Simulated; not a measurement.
# Band extrema and thermoelectric coefficients of C

How do electrons and holes move in C? Find the band edges, their curvature and the transport coefficients against doping.

Calculated with an electronic-structure code; DFT r2SCAN, scalar-relativistic, plane waves, PAW; PAW set soft_1.

## 1. The starting structure

The structure is cubic, space group Fd-3m (No. 227). Conventional cell: a = 3.567 Å, b = 3.567 Å, c = 3.567 Å, α = 90.00°, β = 90.00°, γ = 90.00°. Nearest to C lie 4 C at 1.54 Å.

## 2. A first look on a coarse mesh

A cheap first run: it tells metal from semiconductor and sets the mesh and the occupations of what follows.

Input file input.yaml:

```yaml
crystal:
  lattice:
    - [0.0, 1.7835, 1.7835]
    - [1.7835, 0.0, 1.7835]
    - [1.7835, 1.7835, 0.0]
  atoms:
    - { symbol: C, position: [0.0, 0.0, 0.0] }
    - { symbol: C, position: [0.25, 0.25, 0.25] }
kpoints:
  mp_grid: { grid: [8, 8, 8] }
hamiltonian:
  xc: r2scan
  pseudopotentials: { kind: paw, paw: { folder: soft_1 } }
scf:
  occupations: { method: gaussian, width: 0.1 }
output:
  forces: true
  stress: true
  eigenvalues: true
```

Run with:

```console
$ dft run input.yaml --threads 4 --pin off --max-ram 9216MiB --backend cpu --events-out ev --progress --plain --runs-dir out
```

Numbers of over 12 decimals in the logs are rounded to 6 here.

What it wrote:

```text
Engine: dft, x86_64-unknown-linux-gnu
Pseudopotentials: kind: paw
Pseudopotential: C, paw, valence charge 4, recommended cutoff 500 eV (meta_gga), soft_1/C.paw
Functional definition: r2SCAN
  parameter k0 = 0.174
  parameter k1 = 0.065
  parameter a1 = 4.9479
  exchange = r2scan_x(k0 = k0, k1 = k1, a1 = a1)
  correlation = r2scan_c
Crystal: 2 atoms, lattice volume = 11.346 Å³
Basis set: ecut = 500 eV, 283 PW (Γ), exchange–correlation on 80×80×80 points (64 copies of the dense FFT grid, shifted against one another)
Bands: 8, of which v1, the nominal top of the filled ones, is band 4 counted from 1 (3 counted from 0)
Symmetry: 48 space group operations
Space group: Fd-3m (ITA 227), of the structure as read, at distance tolerance 2.2e-5 Å
k-points: 29 of 512
Non-local potential: C, projectors of the file, l = 0: 2, l = 1: 2, l = 2: 1
PAW form: soft (Blöchl's): semilocal exchange-correlation on the pseudo side does not see the compensation charge
PAW frozen core: C, regenerated for the run's functional (the file was generated under x = pbe(κ = 0.804, μ = 0.219515), c = pbe(β = 0.066725))
PAW one-centre angular grid: C, 302 points (default); XC on 219 of its mesh's 2255 points in the sphere
Initial density: superposition of atomic densities (chi_scale 0.1, normalization cell)
Initial wavefunctions: pseudopotential atomic-orbital guess
Functional: x = r2scan, c = r2scan; τ floored in thin density (d = 2e-4 eV/Å³)
SCF iter   1: F=—  HF=-503.330436 eV  |F-HF|=—  |Δ(HF+E_count)|=         —  Δρ=1.36e-1  dr2=1.43e0  dr2_τ=4.70e-1  ethr=3.10e-3  ⟨swp⟩=4.3  Hψ=1526  notcnv=0
preconditioner: auto → none  [insulator: Δε(μ)=4.816 eV  Ē_g=20.788 eV  σ=0.100 eV  W_gap=1.00  n_scr=0 (ndim 8)  ℏωp=31.2 eV  f_vac=0.000  D(μ)=0.00/eV (n_scr^D=0)  ε∞_Penn≈3.2]
SCF iter   2: F=—  HF=-503.105543 eV  |F-HF|=—  |Δ(HF+E_count)|=   2.25e-1  Δρ=5.84e-2  dr2=2.32e-1  dr2_τ=6.35e-3  ethr=3.10e-3  ⟨swp⟩=2.6  Hψ=689  notcnv=0
SCF iter   3: F=—  HF=-503.104896 eV  |F-HF|=—  |Δ(HF+E_count)|=   6.47e-4  Δρ=5.91e-3  dr2=1.32e-3  dr2_τ=1.83e-4  ethr=2.89e-3  ⟨swp⟩=3.0  Hψ=464  notcnv=0
SCF iter   4: F=—  HF=-503.105603 eV  |F-HF|=—  |Δ(HF+E_count)|=   7.07e-4  Δρ=6.02e-4  dr2=2.57e-5  dr2_τ=2.18e-6  ethr=1.65e-5  ⟨swp⟩=2.0  Hψ=348  notcnv=0
SCF iter   5: F=—  HF=-503.105596 eV  |F-HF|=—  |Δ(HF+E_count)|=   7.41e-6  Δρ=1.72e-5  dr2=6.53e-9  dr2_τ=3.15e-9  ethr=1.25e-9  ⟨swp⟩=4.7  Hψ=1442  notcnv=0
SCF iter   6: F=-503.105596 eV  HF=-503.105596 eV  |F-HF|=6.33e-11  |Δ(HF+E_count)|=   1.62e-8  Δρ=1.22e-6  dr2=5.52e-11  dr2_τ=9.61e-12  ethr=8.16e-11  ⟨swp⟩=1.3  Hψ=708  notcnv=0
SCF 1 converged in 6 iterations: F = -503.105596 eV  dr2 = 5.52e-11
  greatest PAW one-centre occupation: 0.659 electrons in one spin orbital (limit 2), on the C atom at site 1 (counted from 0), in its partial waves of l = 0
SCF converged after 6 iterations
Free energy (F): -503.105596 eV
Harris-Foulkes:  -503.105596 eV  (|F-HF|=6.33e-11)
Internal energy: -503.105596 eV  (E = F + TS)
E sigma→0 (E₀):  -503.105596 eV
Fermi energy:    15.490784 eV
--- Per-component energies (eV) ---
  E_band       = 30.464809
  E_kinetic    = 179.618824
  E_local      = -109.454901  (includes V_loc(G=0)·N_el)
  E_nonlocal   = 45.097317
  E_hartree    = 26.398230
  E_xc         = -93.870790
  E_vxc        = -129.049047  (∫ρ·V_xc dr)
  E_paw        = -202.908734  (= ΣΔE_a)
  E_vpaw       = -15.323211  (= ΣTr[D̂ρ^β])
  E_aug_tail   = 0.000007  (compensation charges beyond the density's cutoff)
  E_vtau       = 6.779324  (kinetic-family band-sum trace: ∫τ·v_τ [+ j·A + Jᵃ·Aᵃ] dr)
  E_ewald      = -347.936000
  E_core_change = -0.049548  (= ΣΔE_core)
  E_smearing   = -0.000000  (= −TS)
  E_closure    = 0.000000  (closes the sum)
  Σ components = -503.105596   (vs F -503.105596, Δ=0.00e0)
--- Forces (eV/Å), atoms counted from 1 ---
  atom   1  C     -0.00000000     0.00000000    -0.00000000
  atom   2  C     -0.00000000    -0.00000000     0.00000000
  max |Σ_I F_I| component: 1.11e-16 eV/Å
--- Stress (GPa, compression-positive) ---
       -2.511370       0.000000      -0.000000
        0.000000      -2.511370       0.000000
       -0.000000       0.000000      -2.511370
  P = ⅓ Tr σ = -2.5114 GPa (-25.114 kbar)
--- Band table (eV; the first three rows and the last of 29) ---
  k-point 0: bands = ["-9.3617", "13.3155", "13.3155", "13.3155", "19.1928", "19.1928", "19.1928", "27.0381"]
  k-point 1: bands = ["-8.9106", "10.7403", "12.6225", "12.6225", "20.1051", "20.1051", "20.5427", "27.5053"]
  k-point 2: bands = ["-7.5723", "6.3240", "11.4625", "11.4625", "21.5277", "21.5277", "21.7935", "28.6942"]
  k-point 28: bands = ["0.5154", "0.5154", "4.6173", "4.6173", "24.5818", "24.5818", "26.2138", "26.2138"]
```

The job ended after 0.96 s (4 threads of Intel Xeon at 2.50GHz (Skylake/Cascade Lake), shared host; peak memory 0.3 GiB; 2.1 s of CPU time).

The column dr2 measures how far the density is from self-consistency, as an energy; F and HF (Harris–Foulkes) agree once it is small.

A gap read on the k-mesh alone can miss the band edges.

This step gave:

* free energy: -503.1056 eV
* pressure: -2.511 GPa
* energy per atom: -251.5528 eV
* volume per atom: 5.673 Å³/atom
* VBM k: 0, 0, 0
* CBM k: 0, 0.375, 0.375
* gap on the ground-state mesh: 4.352 eV
* direct gap on the ground-state mesh: 5.877 eV

The cell starts stretched (-2.5 GPa), and the mesh shows a gap of 4.35 eV.

## 3. Relaxing the structure

Gaps and masses hang on the geometry, which is therefore relaxed at this level first.

input.yaml, the sections that differ from step 2:

```yaml
kpoints:
  mp_grid: { grid: [10, 10, 10] }
scf:
  occupations: { method: gaussian, width: 0.02 }
output:
  forces: true
  stress: true
  eigenvalues: true
  write_density: true
  write_potential: true
  elf: true
  volumetric_format: npy
relax:
  adjacent_minimum: "off"
  f_tol: 0.005
  max_steps: 80
  cell: { stress_tol: 0.05 }
# crystal, hamiltonian: as in step 2
```

What it wrote:

```text
[...]
Crystal: 2 atoms, lattice volume = 11.346 Å³
Basis set: ecut = 500 eV, 283 PW (Γ), exchange–correlation on 80×80×80 points (64 copies of the dense FFT grid, shifted against one another)
Bands: 8, of which v1, the nominal top of the filled ones, is band 4 counted from 1 (3 counted from 0)
Symmetry: 48 space group operations
[...]
k-points: 47 of 1000
[...]
SCF iter   1: F=—  HF=-503.331082 eV  |F-HF|=—  |Δ(HF+E_count)|=         —  Δρ=1.36e-1  dr2=1.43e0  dr2_τ=4.70e-1  ethr=3.10e-3  ⟨swp⟩=5.1  Hψ=2567  notcnv=0
[...]
SCF iter   6: F=-503.106386 eV  HF=-503.106386 eV  |F-HF|=6.34e-11  |Δ(HF+E_count)|=   1.60e-8  Δρ=1.23e-6  dr2=5.83e-11  dr2_τ=9.50e-12  ethr=7.88e-11  ⟨swp⟩=4.7  Hψ=1748  notcnv=0
SCF 1 converged in 6 iterations: F = -503.106386 eV  dr2 = 5.83e-11
[...]
relax step   1: F+E_penalty+E_count = -503.10638648 eV  Δ(F+E_penalty+E_count) = +0.000e0 eV  max|allowed force component| = 5.551e-17 eV/Å  Δτ_max = 0.0000 Å  P = -2.515 GPa  Ω = 11.346 Å³  (6 SCF iters, dr2 threshold 1.00e-7 eV, accepted)
Crystal: 2 atoms, lattice volume = 11.307 Å³
[...]
iter 1 solved again at ethr=8.34e-7 eV; its pass at ethr=3.10e-3 eV (dr2=6.67e-5 eV) is discarded
[...]
SCF iter   3: F=-503.106828 eV  HF=-503.106828 eV  |F-HF|=1.08e-8  |Δ(HF+E_count)|=   1.51e-6  Δρ=2.81e-5  dr2=4.58e-8  dr2_τ=4.41e-9  ethr=2.50e-9  ⟨swp⟩=7.0  Hψ=2657  notcnv=0
SCF 2 converged in 3 iterations: F = -503.106828 eV  dr2 = 4.58e-8
relax step   2: F+E_penalty+E_count = -503.10682772 eV  Δ(F+E_penalty+E_count) = -4.412e-4 eV  max|allowed force component| = 2.035e-16 eV/Å  Δτ_max = 0.0000 Å  P = -0.981 GPa  Ω = 11.307 Å³  energy of the carried Pulay correction = +1.319e-5 eV  (3 SCF iters, dr2 threshold 2.00e-7 eV, accepted)
Crystal: 2 atoms, lattice volume = 11.282 Å³
[...]
SCF iter   3: F=-503.106913 eV  HF=-503.106913 eV  |F-HF|=4.72e-9  |Δ(HF+E_count)|=   4.75e-7  Δρ=1.85e-5  dr2=1.99e-8  dr2_τ=1.85e-9  ethr=2.50e-9  ⟨swp⟩=6.5  Hψ=2299  notcnv=0
SCF 3 converged in 3 iterations: F = -503.106913 eV  dr2 = 1.99e-8
[...]
relax step   3: F+E_penalty+E_count = -503.10691269 eV  Δ(F+E_penalty+E_count) = -8.497e-5 eV  max|allowed force component| = 7.401e-17 eV/Å  Δτ_max = 0.0000 Å  P = +0.004 GPa  Ω = 11.282 Å³  energy of the carried Pulay correction = +2.160e-5 eV  (3 SCF iters, dr2 threshold 2.00e-7 eV, accepted)
[...]
SCF iter   3: F=-503.106897 eV  HF=-503.106897 eV  |F-HF|=3.65e-11  |Δ(HF+E_count)|=   1.15e-9  Δρ=7.88e-7  dr2=1.30e-11  dr2_τ=5.25e-12  ethr=1.00e-12  ⟨swp⟩=4.3  Hψ=1712  notcnv=0
SCF 4 converged in 3 iterations: F = -503.106897 eV  dr2 = 1.30e-11
relax step   4: F+E_penalty+E_count = -503.10689719 eV  Δ(F+E_penalty+E_count) = +1.550e-5 eV  max|allowed force component| = 7.401e-17 eV/Å  Δτ_max = 0.0000 Å  P = +0.003 GPa  Ω = 11.282 Å³  stress off target by 2.86e-3 GPa  SCF on the basis re-selected at this cell (its energy is not comparable with the rows above)  (3 SCF iters)
basis re-selected at this cell: Δ(F+E_penalty+E_count) = +1.550e-5 eV, ΔP = -0.001 GPa vs the last step (what re-selecting the basis moved, of the pressure what is left beyond the Pulay correction that the steps carried, after the strain that the cell walked since its last selection, with what the two solves' SCF thresholds leave and, on support functions, any second-order correction that the steps lacked; it is no m [...]
SCF converged after 3 iterations
Free energy (F): -503.106897 eV
[...]
Internal energy: -503.106897 eV  (E = F + TS)
E sigma→0 (E₀):  -503.106897 eV
Fermi energy:    15.621129 eV
[...]
--- Stress (GPa, compression-positive) ---
        0.002855      -0.000000      -0.000000
       -0.000000       0.002855      -0.000000
       -0.000000      -0.000000       0.002855
  P = ⅓ Tr σ = 0.0029 GPa (0.029 kbar)
--- Band table (eV; the first three rows and the last of 47) ---
[...]
--- Relaxed structure (3 steps of the walk, 3 accepted, 1 SCFs on fresh bases) ---
  F+E_penalty+E_count = -503.10689719 eV   max|allowed force component| = 7.401e-17 eV/Å   (the final SCF, on the basis selected at the relaxed cell)
  cell:  # Å, volume = 11.2821 Å³
    - [0, 1.780138, 1.780138]
    - [1.780138, 0, 1.780138]
    - [1.780138, 1.780138, 0]
  atoms:
    - { symbol: C, position: [0, 0, 0] }
    - { symbol: C, position: [0.25, 0.25, 0.25] }
```

It took 3.6 s on 4 threads; peak memory 0.33 GiB.

The steps of the relaxation:

```csv
step,energy less that of the first step (eV),largest force component (eV/Å),pressure (GPa),volume (Å³)
1,0.0000,0.0000,-2.52,11.35
2,-0.0004,0.0000,-0.98,11.31
3,-0.0005,0.0000,0.00,11.28
4*,-0.0005,0.0000,0.00,11.28
```

Relaxation steps marked * repeat the geometry before them on a plane-wave basis chosen anew for their cell, so energy and pressure can jump there.

Forces are held to the 48 operations that the run works with; a distortion that breaks them can't arise in this run.

```csv
"conventional cell, symmetrised",before,after,change
a (Å),3.567,3.560,-0.2 %
b (Å),3.567,3.560,-0.2 %
c (Å),3.567,3.560,-0.2 %
volume (Å³/atom),5.67,5.64,-0.6 %
```

Final coordinates:

```cif
data_structure
_symmetry_space_group_name_H-M 'P 1'
_symmetry_Int_Tables_number 1
_cell_length_a 2.5175
_cell_length_b 2.5175
_cell_length_c 2.5175
_cell_angle_alpha 60.000
_cell_angle_beta 60.000
_cell_angle_gamma 60.000
_cell_volume 11.28
loop_
_atom_site_label
_atom_site_type_symbol
_atom_site_fract_x
_atom_site_fract_y
_atom_site_fract_z
_atom_site_occupancy
C1 C 0.00000 0.00000 0.00000 1
C2 C 0.25000 0.25000 0.25000 1
```

This step gave:

| Property | Result |
| --- | --- |
| free energy | -503.1069 eV |
| pressure | 0.002855 GPa |
| energy per atom | -251.5534 eV |
| volume per atom | 5.641 Å³/atom |
| CBM k | 0, 0.4, 0.4 |
| gap on the ground-state mesh | 4.406 eV |
| direct gap on the ground-state mesh | 5.893 eV |

Valence density in the ac plane of a cell with a along [110], b along [-110] and c along [001] of the cube at fractional y = 0.000, with atoms of C within 0.2 Å of it. It is the smooth field of the valence electrons, not physical close to the nuclei.

Ten even steps from '0' (0.1 e/Å³) to '9' (1.7 e/Å³), each cell a mean:
```
01365200136520
13788411378841
56999855699985
99877999987799
88422698842269
74100267410026
21000122100012
00000000000000
00111000011100
```
Columns run along a (5.0 Å), rows up along c (3.6 Å), edges of the conventional cell, whose origin can differ from the input's. Atoms in or near the plane, at fractional coordinates: C at (0.00, 0.50), C at (0.50, 0.50), C at (0.25, 0.75), C at (0.75, 0.75).

Electrostatic potential energy in the ac plane of a cell with a along [110], b along [-110] and c along [001] of the cube at fractional y = 0.000, with atoms of C within 0.2 Å of it. With pseudopotentials it is smooth inside the atoms' cores, unlike the true potential.

Ten even steps from '_' (-48 eV) to '@' (14 eV), each cell a mean:
```
@@@@%%****@@@@@@@@%%****@@@@
@@%%==__..##@@@@%%==__..##@@
####--__..**######--__..**##
..++##++****::..++##++****::
__--%%@@@@**____--%%@@@@**__
--**@@@@@@%%++--**@@@@@@%%++
%%@@@@@@@@@@@@%%@@@@@@@@@@@@
@@@@@@@@@@@@@@@@@@@@@@@@@@@@
@@@@@@@@@@@@@@@@@@@@@@@@@@@@
```
Columns run along a (5.0 Å; values clipped at the 3rd and 97th percentile), rows up along c (3.6 Å), edges of the conventional cell, whose origin can differ from the input's. Atoms in or near the plane, at fractional coordinates: C at (0.00, 0.50), C at (0.50, 0.50), C at (0.25, 0.75), C at (0.75, 0.75).

ELF in the ac plane of a cell with a along [110], b along [-110] and c along [001] of the cube at fractional y = 0.000, with atoms of C within 0.2 Å of it. It is the smooth field of the valence electrons, not physical close to the nuclei.

Ten even steps from '_' (0.03) to '@' (0.89), each cell a mean:
```
__::++**++--..__::++**++--..
--++++::--++==--++++::--++==
##@@##::==@@%%##@@##::==@@%%
==%%@@##%%@@**==%%@@##%%@@**
..++**==++**::..++**==++**::
++++--__..==++++++--__..==++
++--______::==++--______::==
..____________..____________
____..--::..______..--::..__
```
Columns run along a (5.0 Å), rows up along c (3.6 Å), edges of the conventional cell, whose origin can differ from the input's. Atoms in or near the plane, at fractional coordinates: C at (0.00, 0.50), C at (0.50, 0.50), C at (0.25, 0.75), C at (0.75, 0.75).

## 4. Tight relaxation

The runs that follow take small differences, which need a base closer to rest than an ordinary relaxation gives.

input.yaml, the sections that differ from step 3:

```yaml
crystal:
  lattice:
    - [0.0, 1.780138483, 1.780138483]
    - [1.780138483, 0.0, 1.780138483]
    - [1.780138483, 1.780138483, 0.0]
  atoms:
    - { symbol: C, position: [0.0, 0.0, 0.0] }
    - { symbol: C, position: [0.25, 0.25, 0.25] }
scf:
  occupations: { method: fixed }
relax:
  adjacent_minimum: "off"
  f_tol: 0.001
  max_steps: 60
  cell: { stress_tol: 0.01 }
# kpoints, hamiltonian, output: as in step 3
```

What it wrote:

```text
[...]
Crystal: 2 atoms, lattice volume = 11.282 Å³
Basis set: ecut = 500 eV, 283 PW (Γ), exchange–correlation on 80×80×80 points (64 copies of the dense FFT grid, shifted against one another)
Bands: 8, of which v1, the nominal top of the filled ones, is band 4 counted from 1 (3 counted from 0)
Symmetry: 48 space group operations
[...]
k-points: 47 of 1000
[...]
SCF iter   1: F=—  HF=-503.337109 eV  |F-HF|=—  |Δ(HF+E_count)|=         —  Δρ=1.37e-1  dr2=1.45e0  dr2_τ=4.78e-1  ethr=3.10e-3  ⟨swp⟩=3.9  Hψ=2216  notcnv=0  defer=66
[...]
SCF iter   6: F=-503.106897 eV  HF=-503.106897 eV  |F-HF|=6.50e-11  |Δ(HF+E_count)|=   1.63e-8  Δρ=1.18e-6  dr2=4.77e-11  dr2_τ=1.03e-11  ethr=8.33e-11  ⟨swp⟩=4.7  Hψ=1738  notcnv=0
SCF 1 converged in 6 iterations: F = -503.106897 eV  dr2 = 4.77e-11
[...]
relax step   1: F+E_penalty+E_count = -503.10689719 eV  Δ(F+E_penalty+E_count) = +0.000e0 eV  max|allowed force component| = 2.776e-17 eV/Å  Δτ_max = 0.0000 Å  P = +0.003 GPa  Ω = 11.282 Å³  (6 SCF iters, dr2 threshold 1.00e-7 eV, accepted)
[...]
SCF iter   4: F=-503.106897 eV  HF=-503.106897 eV  |F-HF|=2.27e-13  |Δ(HF+E_count)|=  4.55e-13  Δρ=6.78e-8  dr2=4.26e-13  dr2_τ=1.94e-14  ethr=1.00e-12  ⟨swp⟩=6.9  Hψ=1855  notcnv=0
SCF 2 converged in 4 iterations: F = -503.106897 eV  dr2 = 4.26e-13
relax step   2: F+E_penalty+E_count = -503.10689719 eV  Δ(F+E_penalty+E_count) = -7.617e-12 eV  max|allowed force component| = 9.252e-18 eV/Å  Δτ_max = 0.0000 Å  P = +0.003 GPa  Ω = 11.282 Å³  stress off target by 2.76e-3 GPa  SCF on the basis re-selected at this cell (its energy is not comparable with the rows above)  (4 SCF iters)
basis re-selected at this cell: Δ(F+E_penalty+E_count) = -7.617e-12 eV, ΔP = -0.000 GPa vs the last step (what re-selecting the basis moved, of the pressure what is left beyond the Pulay correction that the steps carried, after the strain that the cell walked since its last selection, with what the two solves' SCF thresholds leave and, on support functions, any second-order correction that the steps lacked; it is no  [...]
SCF converged after 4 iterations
Free energy (F): -503.106897 eV
[...]
Internal energy: -503.106897 eV  (E = F + TS)
E sigma→0 (E₀):  -503.106897 eV
Fermi energy:    13.418012 eV
[...]
--- Stress (GPa, compression-positive) ---
        0.002761      -0.000000       0.000000
        0.000000       0.002761      -0.000000
       -0.000000       0.000000       0.002761
  P = ⅓ Tr σ = 0.0028 GPa (0.028 kbar)
--- Band table (eV; the first three rows and the last of 47) ---
[...]
--- Relaxed structure (1 steps of the walk, 1 accepted, 1 SCFs on fresh bases) ---
[...]
cell:  # Å, volume = 11.2821 Å³
    - [0.0, 1.780138483, 1.780138483]
    - [1.780138483, 0.0, 1.780138483]
    - [1.780138483, 1.780138483, 0.0]
  atoms:
    - { symbol: C, position: [0.0, 0.0, 0.0] }
    - { symbol: C, position: [0.25, 0.25, 0.25] }
```

Wall time 2.2 s (4 threads); peak memory 0.32 GiB; 5.3 s of CPU time.

Little changed from the start: no atom moved by 0.005 Å and no cell edge by 0.1 %.

This step gave:

```
pressure : 0.002761 GPa
```

Valence density in the ac plane of a cell with a along [110], b along [-110] and c along [001] of the cube at fractional y = 0.000, with atoms of C within 0.2 Å of it. It is the smooth field of the valence electrons, not physical close to the nuclei.

Values in e/Å³, 9 rows by 14 columns, each cell a mean:
```
0.1 0.3 0.7 1.1 0.9 0.4 0.2 0.1 0.3 0.7 1.1 0.9 0.4 0.2
0.3 0.6 1.3 1.6 1.5 0.9 0.4 0.3 0.6 1.3 1.6 1.5 0.9 0.4
1.0 1.2 1.7 1.6 1.7 1.5 1.1 1.0 1.2 1.7 1.6 1.7 1.5 1.1
1.6 1.7 1.4 1.3 1.3 1.6 1.7 1.6 1.7 1.4 1.3 1.3 1.6 1.7
1.6 1.4 0.8 0.5 0.6 1.1 1.6 1.6 1.4 0.8 0.5 0.6 1.1 1.6
1.4 0.9 0.4 0.2 0.2 0.6 1.2 1.4 0.9 0.4 0.2 0.2 0.6 1.2
0.6 0.4 0.2 0.1 0.1 0.3 0.5 0.6 0.4 0.2 0.1 0.1 0.3 0.5
0.2 0.2 0.1 0.1 0.1 0.2 0.2 0.2 0.2 0.1 0.1 0.1 0.2 0.2
0.1 0.2 0.3 0.4 0.3 0.2 0.1 0.1 0.2 0.3 0.4 0.3 0.2 0.1
```
Columns run along a (5.0 Å), rows up along c (3.6 Å), edges of the conventional cell, whose origin can differ from the input's. Atoms in or near the plane, at fractional coordinates: C at (0.00, 0.50), C at (0.50, 0.50), C at (0.25, 0.75), C at (0.75, 0.75).

Electrostatic potential energy in the ac plane of a cell with a along [110], b along [-110] and c along [001] of the cube at fractional y = 0.000, with atoms of C within 0.2 Å of it. With pseudopotentials it is smooth inside the atoms' cores, unlike the true potential.

Ten even steps from '0' (-48 eV) to '9' (14 eV), each cell a mean:
```
99866999986699
98401799840179
77301677730167
15756621575662
03899600389960
36999853699985
89999998999999
99999999999999
99999999999999
```
Columns run along a (5.0 Å; values clipped at the 3rd and 97th percentile), rows up along c (3.6 Å), edges of the conventional cell, whose origin can differ from the input's. Atoms in or near the plane, at fractional coordinates: C at (0.00, 0.50), C at (0.50, 0.50), C at (0.25, 0.75), C at (0.75, 0.75).

ELF in the ac plane of a cell with a along [110], b along [-110] and c along [001] of the cube at fractional y = 0.000, with atoms of C within 0.2 Å of it. It is the smooth field of the valence electrons, not physical close to the nuclei.

Ten even steps from '0' (0.03) to '9' (0.89), each cell a mean:
```
02565310256531
35523543552354
79724987972498
48978964897896
15645621564562
55301455530145
53000245300024
10000001000000
00132100013210
```
Columns run along a (5.0 Å), rows up along c (3.6 Å), edges of the conventional cell, whose origin can differ from the input's. Atoms in or near the plane, at fractional coordinates: C at (0.00, 0.50), C at (0.50, 0.50), C at (0.25, 0.75), C at (0.75, 0.75).

(Part 1 of 3 ends here.)

[Launcher and loader lines and one remark on files are left out of these logs.]

[Logs are printed without paths, hosts, clocks, repeated set-up lines and the standing remarks that a program may print on its own settings, such as how far it seeks lower states.]

[Hosts, paths, dates, database ids (printed as entryN), source tags and the programs' standing remarks are cut or masked in the printed files.]
